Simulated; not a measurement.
# V_N-V_Al (+2) in a 54-atom cell of AlN (F-43m), part 2 of 3

One charge state (+2) of a complex in AlN (F-43m), run in a cell of 54 host atoms with 1 N and 1 Al taken out.

Plane-wave PAW DFT, r2SCAN, HSE06 and PBE0; relaxation and single points of a defect supercell at fixed charge in a uniform background.

So far: Starting point; Relaxation, r2SCAN.

## 3. Relaxation, HSE06

Level of this step: plane-wave PAW DFT, HSE06; relaxation of all atoms of a supercell at fixed charge in a uniform background; PAW set soft_1.

A change of functional changes the forces, most of all where a carrier localises, so the structure is relaxed again under HSE06.

File qp2_M2.hrelax/input.yaml:

```yaml
crystal:
  checkpoint: "../qp2_M2.relax.run"
  host: checkpoint
total_charge: 2
basis:
  ecutwfc: 420
  xc_grid: 2
hamiltonian:
  xc: hse06
  pseudopotentials: { kind: paw, paw: { folder: soft_1 } }
kpoints:
  mp_grid: { grid: [1, 1, 1], shift: [0.25, 0.25, 0.25] }
magnetization:
  spin_polarized: true
  initial_magnetization: 2
  spin_locking: { lock_magnetization: hard }
scf:
  occupations: { method: fixed }
  max_iter: 100
output:
  forces: true
  charged_corrections:
    epsilon: 4.64
    static_epsilon: 8.51
    defect_position: [0.375, 0.375, 0.541667]
relax:
  f_tol: 0.03
  max_steps: 40
  escape_saddle: false
checkpoint:
  write: "../qp2_M2.hrelax.run"
  compress: false
  write_wavefunctions: true
  write_every: 100000
```

Command:

```console
dft run input.yaml --threads 8 --pin off --max-ram 18841MiB --backend cpu --events-out ev --progress --plain --runs-dir out
```

Numbers of over 12 decimals in the logs are rounded to 6 here.

Output:

```text
[...]
Warning: kpoints.mp_grid.shift: disabling space-group detection — at a shift other than 0 and half a step a hybrid functional's run that is held to the crystal's symmetry can end above its lowest state, and by default nothing tells of it, so the full k-mesh [...]
crystal.checkpoint: the structure is that of <dir>, a `relax` run, at its step 8: its result, under r2scan at a charge of 2 e; 52 atoms read, 3 with a starting moment; this deck's functional is hse06; [...]
exact exchange: scf.exx.singularity resolves to wigner_seitz, which cuts the screened interaction at the faces of the exchange supercell's Wigner-Seitz cell, so that each pair interacts once, at the shortest of its separations (the periodic images that this [...]
[...]
davidson cushion auto → on  (no smearing: the cushion is to keep the highest requested band from converging to the state above it; pin scf.eigensolver.cushion to override)
Crystal: 52 atoms, lattice volume = 563.102 Å³
Basis set: ecut = 420 eV, 10969 PW (Γ), exchange–correlation on 128×128×128 points (8 copies of the dense FFT grid, shifted against one another)
Bands: 156, of which v1, the nominal top of the filled ones, is band 103 counted from 1 (102 counted from 0)
Symmetry: 1 space group operations
k-points: 1
[...]
Starting moments: Σ|m| = 2 μB on 3 of 52 sites
[...]
SCF iter  15: F=-24035.149267 eV  HF=-24035.149267 eV  |F-HF|=6.83e-9  |Δ(HF+E_count)|=   3.37e-8  Δρ=4.14e-6 (↑3.23e-6 ↓4.14e-6)  dr2=6.87e-8  dr2_m=5.60e-8  M=2.000 μB ∫|m|=2.158 μB  ethr=2.40e-10  ⟨swp⟩=4.0  Hψ=775  notcnv=0
SCF 1 converged in 15 iterations: F = -24035.149267 eV  dr2 = 6.87e-8
[...]
Starting moments: Σ|m| = 2 μB on 3 of 52 sites; this step starts from the density that it was given
[...]
Exchange kernel: α = 0.2500, screened, ω = 0.2079 Å⁻¹, Wigner–Seitz truncation, v(0) = 812.2802 eV·Å³, q-mesh 1×1×1, nearest image of the exchange supercell L = 9.27 Å, pair-density grid 40×40×40, without the augmentation charges, whose exchange is taken in [...]
Frozen-core exchange: fock
[...]
SCF iter   6: F=-24046.658452 eV  HF=-24046.658474 eV  |F-HF|=2.15e-5  |Δ(HF+E_count)|=   2.62e-5  Δρ=9.26e-5 (↑9.26e-5 ↓4.92e-5)  dr2=3.99e-5  dr2_m=2.15e-5  M=2.000 μB ∫|m|=2.308 μB  ethr=6.01e-8  ⟨swp⟩=4.0  Hψ=940  notcnv=0
SCF 2 stopped early in 6 iterations: F = -24046.658452 eV  dr2 = 3.99e-5
  Residual-converged pass: ⟨swp⟩=3.0  Hψ=788  notcnv=0  max |occ|·‖R‖ = 3.8e-6 eV (tolerance 6.7e-6 eV)  dr2=4.02e-5  dr2_m=2.15e-5  dr2_onsite=4.64e-6  max |Δocc| = 0.0e0
hybrid outer 1: dexx = +1.051e-1 eV, tail = 1.59e-4 eV
SCF iter   1: F=—  HF=-24046.658022 eV  |F-HF|=—  |Δ(HF+E_count)|=         —  Δρ=3.55e-5 (↑3.55e-5 ↓3.29e-5)  dr2=3.55e-6  dr2_m=5.46e-6  M=2.000 μB ∫|m|=2.309 μB  β_m=0.30  ethr=3.87e-7  ⟨swp⟩=3.0  Hψ=696  notcnv=0
[...]
SCF iter   6: F=-24046.658028 eV  HF=-24046.658028 eV  |F-HF|=5.69e-9  |Δ(HF+E_count)|=   5.54e-8  Δρ=9.92e-7 (↑8.35e-7 ↓9.92e-7)  dr2=1.09e-8  dr2_m=1.47e-9  M=2.000 μB ∫|m|=2.310 μB  ethr=1.39e-10  ⟨swp⟩=5.5  Hψ=783  notcnv=0
SCF 3 converged in 6 iterations: F = -24046.658028 eV  dr2 = 1.09e-8
[...]
hybrid outer 2: dexx = +3.764e-6 eV, tail = 2.83e-8 eV, Δε = 3.34e-3 eV (about 7.06e-5 eV left of the loop's levels), ΔF = 2.03e-3 eV/Å (tail 2.59e-4)
WARN: the filled states extend beyond the cell (their overlap across the Brillouin zone is 0.238, against 0 in a metal and nearly 1 for localised states). With one k-point a hybrid's gap, moments and forces can then be wrong. [...]
this state was not tested for a lower state beside it, because the functional holds exact exchange (a hybrid, or Hartree-Fock), whose exchange loop this test does not read (fock_operator); [...]
relax step   1: F+E_penalty+E_count = -24046.65802771 eV  Δ(F+E_penalty+E_count) = +0.000e0 eV  max|allowed force component| = 7.532e-2 eV/Å  Δτ_max = 0.0000 Å  (27 SCF iters, accepted)
[...]
relax step   2: F+E_penalty+E_count = -24046.66056895 eV  Δ(F+E_penalty+E_count) = -2.541e-3 eV  max|allowed force component| = 3.790e-2 eV/Å  Δτ_max = 0.0113 Å  (8 SCF iters, accepted)
[...]
relax step   3: F+E_penalty+E_count = -24046.66103258 eV  Δ(F+E_penalty+E_count) = -4.636e-4 eV  max|allowed force component| = 1.342e-2 eV/Å  Δτ_max = 0.0027 Å  (9 SCF iters, accepted)
hybrid SCF converged: 2 outer / 9 inner (+0 warm-up), last move |dexx| = 1.65e-8 eV, tail = 1.21e-7 eV
Magnetization: 2.0000 μB (104.0000 up, 102.0000 down)
Absolute magnetization: 2.3129 μB (∫|ρ↑−ρ↓|, with the PAW one-centre terms)
[...]
Per-site moments (μB) at R_I (Å): [(2.4317339825232754e-5, 0.778311), (-0.0015238, 0.773439), (-0.000197475, 0.773439), [... 49 left out ...]
Free energy (F): -24046.661033 eV
[...]
Internal energy: -24046.661033 eV  (E = F + TS)
E sigma→0 (E₀):  -24046.661033 eV
Fermi energy:    6.467476 (↑ 5.701498, ↓ 6.467476) eV
[...]
--- Forces (eV/Å), atoms counted from 1 ---
  atom   1  Al     0.00013976     0.00014205     0.00131125
  atom   2  N      0.00191977     0.00191473    -0.00514425
  [... 7 atoms left out ...]
  atom  10  N     -0.00573287    -0.00334286    -0.00045635
  [... 1 atom left out ...]
  atom  12  N      0.00152444     0.00699119     0.00064688
  [... 3 atoms left out ...]
  atom  16  N      0.00198130     0.00082851     0.00597438
  [... 5 atoms left out ...]
  atom  22  N     -0.00288909    -0.00575593    -0.00062086
  [... 1 atom left out ...]
  atom  24  N      0.00698287     0.00172803     0.00040960
  [... 2 atoms left out ...]
  atom  27  Al     0.00363477     0.00371526     0.00154211
  atom  28  N      0.00287298     0.00256943    -0.00474294
  [... 2 atoms left out ...]
  atom  31  Al    -0.00447547    -0.00146613    -0.00060381
  atom  32  N      0.00086857    -0.00184741    -0.00561583
  [... 10 atoms left out ...]
  atom  43  Al    -0.00141829    -0.00412839    -0.00067043
  [... 9 atoms left out ...]
  max |Σ_I F_I| component: 5.59e-5 eV/Å
--- Charged-cell corrections in eV (Makov–Payne, q = +2.000 e, ε = 8.510) ---
[...]
E_corr1          = +1.183667  (monopole, q²α_M/2εL)
[...]
--- Band table (eV) ---
[...]
guard bands above this table: 15 of the run's 156 bands. The solve was not asked for them (output.publish_guard_bands: true or output.eigenvalues: true publishes all)
--- Relaxed structure (3 steps of the walk, 3 accepted, 0 SCFs on fresh bases) ---
  F+E_penalty+E_count = -24046.66103258 eV   max|allowed force component| = 1.342e-2 eV/Å
  atoms:
    - { symbol: Al, position: [0.000308, -0.000634, -0.000139], spin: 0.0 }
    - { symbol: N, position: [0.083621, 0.082678, 0.085475], spin: 0.0 }
    [... 7 atoms left out ...]
    - { symbol: N, position: [0.083138, 0.417056, 0.418433], spin: 0.0 }
    [... 1 atom left out ...]
    - { symbol: N, position: [0.060482, 0.425607, 0.756680], spin: 0.640625 }
    [... 3 atoms left out ...]
    - { symbol: N, position: [0.083342, 0.749348, 0.417830], spin: 0.0 }
    [... 5 atoms left out ...]
    - { symbol: N, position: [0.418003, 0.082195, 0.418429], spin: 0.0 }
    [... 1 atom left out ...]
    - { symbol: N, position: [0.426538, 0.059577, 0.756665], spin: 0.640625 }
    [... 2 atoms left out ...]
    - { symbol: Al, position: [0.317082, 0.316140, 0.319793], spin: 0.0 }
    - { symbol: N, position: [0.427838, 0.426898, 0.759013], spin: 0.71875 }
    [... 2 atoms left out ...]
    - { symbol: Al, position: [0.317477, 0.714035, 0.318839], spin: 0.0 }
    - { symbol: N, position: [0.418005, 0.748873, 0.418288], spin: 0.0 }
    [... 10 atoms left out ...]
    - { symbol: Al, position: [0.714970, 0.316532, 0.318848], spin: 0.0 }
    [... 9 atoms left out ...]
```

Elapsed: 2.4 min, on 8 threads of Arm Neoverse V2, shared host; peak memory 2 GiB; 18 min of CPU time.

Step by step:

```tsv
step	energy less that of the first step (eV)	largest force component (eV/Å)
1	0.0000	0.0753
2	-0.0025	0.0379
3	-0.0030	0.0134
```

The atoms that moved most (Å):

```tsv
atom	dx	dy	dz	length
Al31	0.005	-0.007	0.006	0.011
Al43	-0.007	0.005	0.006	0.011
Al27	-0.006	-0.006	-0.005	0.010
N12	-0.004	0.005	0.005	0.008
N24	0.005	-0.004	0.004	0.008
```

The largest force component ends at 0.0134 eV/Å, within the tolerance of 0.03 eV/Å. The energy fell by 0.00 eV.

The atoms nearest to the centre after the run:

```tsv
atom	distance (Å)
N12	2.539
N24	2.545
N28	2.593
Al27	2.708
Al31	2.713
Al43	2.719
N10	3.220
N22	3.224
N16	3.226
N32	3.231
N38	3.234
N44	3.235
Al11	3.236
Al17	3.236
Al23	3.240
Al39	3.245
```

## 4. Single point

The relaxed structure is kept and the sampling changed to a 2×2×2 shifted mesh. This run also reports how far each state near the gap is spread, and the spin density at the nuclei.

The sampling is now a 2×2×2 shifted mesh.

File qp2_M2.hyb/input.yaml:

```yaml
crystal:
  checkpoint: "../qp2_M2.hrelax.run"
  host: checkpoint
total_charge: 2
basis:
  ecutwfc: 420
  xc_grid: 2
hamiltonian:
  xc: hse06
  pseudopotentials: { kind: paw, paw: { folder: soft_1 } }
kpoints:
  mp_grid: { grid: [2, 2, 2], shift: [0.5, 0.5, 0.5] }
magnetization:
  spin_polarized: true
  initial_magnetization: 2
  spin_locking: { lock_magnetization: hard }
scf:
  occupations: { method: fixed }
  max_iter: 100
output:
  forces: true
  charged_corrections:
    epsilon: 4.64
    static_epsilon: 8.51
    defect_position: [0.375, 0.375, 0.541667]
  eigenvalues: true
  eigenstates: { localisation: true }
  populations: true
  efg: {}
  write_density: true
  write_potential: true
  volumetric_format: npy
checkpoint:
  read: "../qp2_M2.hrelax.run"
  write: "../qp2_M2.hyb.run"
  compress: false
  write_wavefunctions: false
  write_every: 100000
```

Output:

```text
[...]
Warning: checkpoint.read: spin seed differs: saved <digest>, current <digest>; [...]
[...]
Crystal: 52 atoms, lattice volume = 563.102 Å³
Basis set: ecut = 420 eV, 10969 PW (Γ), exchange–correlation on 128×128×128 points (8 copies of the dense FFT grid, shifted against one another)
Bands: 156, of which v1, the nominal top of the filled ones, is band 103 counted from 1 (102 counted from 0)
Symmetry: 1 space group operations
[...]
k-points: 4 of 8 (time reversal used)
[...]
Stability of the state it starts from, as read at its close in the collinear treatment: not read, because the functional holds exact exchange (a hybrid, or Hartree-Fock), whose exchange loop this test does not read (fock_operator); its run was given moments
[...]
Frozen-core exchange: fock
[...]
E_corr1          = +2.170906  (monopole, q²α_M/2εL)
  F Makov-Payne    = n/a  (the rows are of the electrons' constant alone; dft place-levels tells what screens the charge)
[...]
--- Band table (eV; the first three rows and the last of 8) ---
[...]
[... further k-points left out ...]
--- Löwdin populations: 52 sites ---
  site symbol       q [e]    m [muB]
     0     Al      1.8801    -0.0001
     1      N      6.0113    -0.0013
  [... 7 atoms left out ...]
     9      N      6.0152    -0.0008
  [... 1 atom left out ...]
    11      N      5.8049     0.6512
  [... 3 atoms left out ...]
    15      N      6.0159    -0.0010
  [... 5 atoms left out ...]
    21      N      6.0152    -0.0008
  [... 1 atom left out ...]
    23      N      5.8053     0.6504
  [... 2 atoms left out ...]
    26     Al      1.8224    -0.0105
    27      N      5.7920     0.6820
  [... 2 atoms left out ...]
    30     Al      1.8202    -0.0101
    31      N      6.0150    -0.0004
  [... 10 atoms left out ...]
    42     Al      1.8202    -0.0101
  [... 9 atoms left out ...]
  spilling = 0.007983 (of n_electrons = 206.000000)
[key lines of the parts left out:]
Magnetization: 2.0000 μB (104.0000 up, 102.0000 down)
Free energy (F): -24048.443972 eV
Fermi energy:    6.883754 (↑ 5.618794, ↓ 6.883754) eV
```

Run time: 5.3 min. Hardware: 8 threads; peak memory 7.8 GiB.

The column dr2 measures how far the density is from self-consistency, as an energy; F and HF (Harris–Foulkes) agree once it is small.

Under HSE06 at a 2×2×2 shifted mesh the largest force component on this structure is 0.18 eV/Å, so it isn't at rest in these settings.

From eigenstates.tsv, first k-point; energies on the run's zero. The participation number counts the atoms that a state is spread over, of 52; bands count from 0.

```tsv
spin	band	energy (eV)	occupation	participation	largest share on	share
down	96	5.185	1.00	23.3	N8	0.08
down	97	5.221	1.00	26.1	N28	0.09
down	98	5.329	1.00	21.9	N52	0.08
down	99	5.458	1.00	24.1	N50	0.08
down	100	5.506	1.00	19.9	N34	0.08
down	101	6.518	1.00	5.9	N24	0.26
down	102	8.166	0.00	4.6	N28	0.44
down	103	8.415	0.00	3.6	N12	0.37
down	104	8.865	0.00	9.7	Al31	0.17
down	105	11.042	0.00	32.9	Al27	0.07
down	106	11.247	0.00	31.5	Al3	0.07
up	98	5.170	1.00	25.2	N50	0.08
up	99	5.187	1.00	24.6	N14	0.07
up	100	5.351	1.00	9.8	N28	0.26
up	101	5.357	1.00	21.5	N24	0.09
up	102	5.449	1.00	24.0	N50	0.08
up	103	5.613	1.00	11.0	N24	0.17
up	104	8.846	0.00	8.3	Al31	0.20
up	105	11.031	0.00	33.2	Al27	0.06
up	106	11.235	0.00	31.3	Al31	0.07
up	107	11.388	0.00	35.2	Al27	0.08
up	108	11.744	0.00	28.4	Al27	0.13
```

Under HSE06 at the first k-point of a 2×2×2 shifted mesh, the highest filled state is spin down, spread over 6 of 52 atoms, and the lowest empty one, 1.65 eV above it, is spin down, spread over 5 of 52 atoms.

Valence electrons by atom (Löwdin), nearest atoms first, with the excess over far atoms of the same element, which can also hold differences between inequivalent host sites (the log counts sites from 0):

```tsv
atom	distance from the centre (Å)	electrons	excess
N12	2.54	5.805	-0.208
N24	2.54	5.805	-0.208
N28	2.59	5.792	-0.221
Al27	2.71	1.822	-0.056
Al31	2.71	1.820	-0.059
Al43	2.72	1.820	-0.059
N10	3.22	6.015	0.002
N22	3.22	6.015	0.002
```

The largest moments in the atoms' spheres: N28 0.45, N12 0.43, N24 0.43, N46 0.05, N34 0.05, N52 0.05 μB.

Contact couplings A = (2/3) μ0 ge μB gN μN ρs / (2S h), for each element's most abundant magnetic isotope:

```tsv
atom	isotope	distance from the centre (Å)	contact spin density (e/Å³)	A (MHz)
N24	14N	2.54	0.631	15.1
N12	14N	2.54	0.631	15.1
N28	14N	2.59	0.590	14.1
Al25	27Al	3.88	-0.146	-12.6
Al7	27Al	3.86	-0.139	-12.0
Al19	27Al	3.86	-0.139	-12.0
Al33	27Al	3.26	-0.136	-11.7
Al45	27Al	3.26	-0.136	-11.7
Al11	27Al	3.24	-0.127	-10.9
Al23	27Al	3.24	-0.126	-10.9
```

Spin density in the ac plane at fractional y = 0.375, through the centre, with atoms of Al and N within 0.45 Å of it.

Values in e/Å³, 13 rows by 16 columns, each cell a mean:
```
0.00 0.00 0.00 0.00 0.00 0.00 0.00 0.00 0.00 0.00 0.00 0.00 0.00 0.00 0.00 0.00
0.01 0.01 0.01 0.00 0.00 0.01 0.01 0.03 0.01 0.00 0.00 0.00 0.00 0.00 0.01 0.03
0.07 0.19 0.16 0.01 0.00 0.07 0.25 0.12 0.05 0.01 0.01 0.03 0.02 0.01 0.00 0.04
0.01 0.14 0.27 0.06 0.00 0.02 0.18 0.24 0.02 0.01 0.00 0.02 0.02 0.02 0.01 0.01
0.00 0.00 0.03 0.02 0.00 0.00 0.01 0.03 0.01 0.00 0.00 0.00 0.00 0.00 0.00 0.00
0.00 0.00 0.00 0.00 0.00 0.00 0.00 0.00 0.00 0.00 0.00 0.00 0.00 0.00 0.00 0.00
0.00 0.00 0.00 0.00 0.00 0.00 0.00 0.00 0.00 0.00 0.00 0.00 0.00 0.00 0.00 0.00
0.00 0.00 0.00 0.00 0.00 0.00 0.00 0.00 0.00 0.00 0.00 0.00 0.00 0.00 0.00 0.00
0.00 0.00 0.00 0.00 0.00 0.00 0.00 0.00 0.00 0.00 0.00 0.00 0.00 0.00 0.00 0.00
0.00 0.00 0.00 0.00 0.00 0.00 0.00 0.00 0.00 0.00 0.00 0.00 0.00 0.00 0.00 0.00
0.00 0.00 0.00 0.00 0.00 0.00 0.00 0.00 0.00 0.00 0.00 0.00 0.00 0.00 0.00 0.00
0.00 0.00 0.00 0.00 0.00 0.00 0.01 0.01 0.00 0.00 0.00 0.00 0.00 0.00 0.00 0.00
0.00 0.00 0.00 0.00 0.00 0.00 0.00 0.01 0.00 0.00 0.00 0.00 0.01 0.01 0.00 0.00
```
Columns run along a (9.3 Å), rows up along c (9.3 Å). Atoms in or near the plane, at fractional coordinates: Al at (0.01, 0.00), N at (0.08, 0.09), Al at (0.00, 0.33), N at (0.08, 0.42), Al at (0.00, 0.67), N at (0.06, 0.76), Al at (0.33, 0.00), N at (0.42, 0.09), Al at (0.32, 0.32), N at (0.43, 0.76), Al at (0.67, 0.00), N at (0.75, 0.09), Al at (0.71, 0.32), N at (0.75, 0.42) and more.

(Part 2 of 3 ends here.)

[Logs are printed without paths, hosts, clocks, repeated set-up lines and the standing remarks that a program may print on its own settings, such as how far it seeks lower states.]

[Hosts, paths, dates, database ids (printed as entryN), source tags and the programs' standing remarks are cut or masked in the printed files.]

[A defect's name tells the site on which it was built; relaxed atoms can leave that site.]

[For some hosts the program warned that the k-mesh of the response run may be too coarse for force constants and the static dielectric constant; such warnings are not shown here.]
